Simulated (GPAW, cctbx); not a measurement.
# Reading charge transfer from structure factors

TlI, Pm-3m (no. 221), a = 4.2888 Å, b = 4.2888 Å, c = 4.2888 Å, α = 90.00°, β = 90.00°, γ = 90.00°.

```
atom  mult.    x    y    z
 Tl1      1    0    0    0
  I1      1  1/2  1/2  1/2
```

The structure was built from the caesium chloride structure type, with a starting volume within about 10 % of a database entry's, and then relaxed; it need not be the stable form.

Absolute values of the static structure factors of the conventional cell from DFT (PBE, GPAW) against free spherical atoms, in electrons:

| hkl | d (Å) | free atoms | crystal |
| --- | --- | --- | --- |
| 010 | 4.289 | 27.46 | 27.27 |
| 011 | 3.033 | 116.39 | 116.42 |
| 111 | 2.476 | 26.40 | 26.48 |
| 020 | 2.144 | 106.44 | 106.39 |
| 021 | 1.918 | 25.18 | 25.25 |
| 121 | 1.751 | 99.44 | 99.44 |
| 022 | 1.516 | 93.99 | 94.00 |
| 122 | 1.430 | 23.08 | 23.08 |
| 030 | 1.430 | 23.08 | 23.10 |
| 031 | 1.356 | 89.51 | 89.51 |

**Question.** Which way does charge move, and which reflections show it best?

Project each element's phase sum on the total phase. At low angle |F| should rise if density moves to atoms that scatter in phase and fall if it moves to atoms that scatter against it.

| hkl | Tl in phase | I in phase | change (e) | (%) |
| --- | --- | --- | --- | --- |
| 010 | +1.0 | -1.0 | -0.20 | -0.7 |
| 011 | +1.0 | +1.0 | +0.03 | 0.0 |
| 111 | +1.0 | -1.0 | +0.08 | +0.3 |
| 020 | +1.0 | +1.0 | -0.05 | 0.0 |
| 021 | +1.0 | -1.0 | +0.07 | +0.3 |
| 121 | +1.0 | +1.0 | +0.01 | 0.0 |
| 022 | +1.0 | +1.0 | +0.02 | 0.0 |
| 122 | +1.0 | -1.0 | 0.00 | 0.0 |

Low-angle reflections that set elements apart and change by more than 0.05 e: 010, 111 and 021. The real-space density gives Voronoi charges Tl +0.26, I -0.26 e. The signs that these charges predict hold for 010 and fail for 111 and 021, so the simple rule can't give the direction here. The reflections see the density near the nuclei and the atoms' change of size and shape; Voronoi cells count what crosses the midplanes.

Measured cost of the runs behind these results (TlI), on shared hosts:

| program | run | level | atoms | k-mesh | cutoff | hardware | wall time |
| --- | --- | --- | --- | --- | --- | --- | --- |
| GPAW | relaxation | PBE | 2 | 4×4×4 | 570 eV | 4 MPI ranks of Arm Neoverse V2 | 8 s |
| GPAW | SCF and density | PBE | 2 | 5×5×5 | 450 eV | 4 MPI ranks of Arm Neoverse V2 | 4.2 s |
| cctbx | structure factors | – | – | – | – | 1 thread of Arm Neoverse V2 | 0.24 s |

Each time is that of one step. Some steps read the files of earlier runs, which need not all be listed here.

[Outputs are excerpts: Python notices, other lines and further rows are left out; steps that failed or that the build refused (PBEsol, TPSS) are not shown.]

[Logs are printed without paths, hosts, clocks, repeated set-up lines and the standing remarks that a program may print on its own settings, such as how far it seeks lower states.]
